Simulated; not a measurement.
## 2H-TaOSe monolayer: dipole of the cell against applied field, fitted and tested on a withheld row

System: 2H-TaOSe monolayer, 1 Se, 1 Ta and 1 O in the cell. Cell as run: a = 3.193, b = 3.193, c = 20.843 Å, angles 90.0, 90.0, 120.0°, 3 atoms. From the study “2H-TaOSe monolayer in a perpendicular field”.

Method: plane-wave DFT, PBE-D3(BJ), built-in PAW; response to a field along the normal, atoms held. The program's warnings: xc potential rough in thin density. There is no gap over 0.03 eV, with or without the field. For an open d or f shell that can be the fault of a semilocal functional without a Hubbard term. Spin-orbit coupling is left out, which matters for the bands of elements this heavy.

The table, with one value held back:

```
applied field (V/Å)  dipole of the cell (e·Å)
               -0.2                   -0.0645
               -0.1                   -0.0426
                  0                   -0.0207
                0.1                    0.0012
                0.2                         ?
               0.35                    0.0561
```

**Question.** What dipole of the cell should the row at applied field = 0.2 V/Å hold? Fit a suitable law to the other rows.

**Law.** In a weak field the induced dipole is proportional to the field, so the points should lie on a straight line whose intercept is the permanent dipole. In symbols, p = c0 + c1 F, with dipole of the cell in e·Å.

**Fit.** Least squares on 5 rows: the means are 0.03 for F and -0.0141 for the value; the sums about the means are Sxx = 0.178 and Sxy = 0.03903. So c1 = Sxy/Sxx = 0.21927 and c0 = -0.0141 − c1 × 0.03 = -0.020678.

```
applied field (V/Å)  computed       fit  computed − fit
               -0.2   -0.0645  -0.06453         0.00003
               -0.1   -0.0426  -0.04261         0.00001
                  0   -0.0207  -0.02068        -0.00002
                0.1    0.0012   0.00125        -0.00005
               0.35    0.0561   0.05607         0.00003
```

The slope, 0.219 e Å²/V, is the response of the cell; times 14.40 eV Å it is a polarisability volume α of 3.16 Å³. Over the cell's area of 8.83 Å², 4πα/A = 4.49 Å, which in a slab model is d (1 − 1/ε).

**Prediction.** At applied field = 0.2 V/Å the law predicts 0.02318 e·Å. The computed value is 0.0231 e·Å, 0.00008 below the prediction (0.3 % of it). The row lies between fitted rows, so this is an interpolation. The miss is 2.4 times the rms residual of the fit, 0.00003.

Wall times in the study that this comes from, which may hold more runs than are used here (PBE-D3(BJ), spin-polarised, TaSeO, 3 atoms, k-mesh 18×18×1, cutoff 420 eV), all on 4 threads of Intel Xeon Platinum 8375C at 2.90GHz (Ice Lake), shared host:

| run | runs | wall time |
| --- | --- | --- |
| SCF, bands and DOS | 2 | 17 to 18 s each |
| SCF and bands | 4 | 10 to 11 s each |

[Logs are printed without paths, hosts, clocks, repeated set-up lines and the standing remarks that a program may print on its own settings, such as how far it seeks lower states.]

[Hosts, paths, dates, database ids (printed as entryN), source tags and the programs' standing remarks are cut or masked in the printed files.]

[Maps of the electrostatic potential energy from the program leave out the sawtooth potential of an applied field or a dipole correction, so their vacuum need not be flat; planar profiles and work functions include it.]
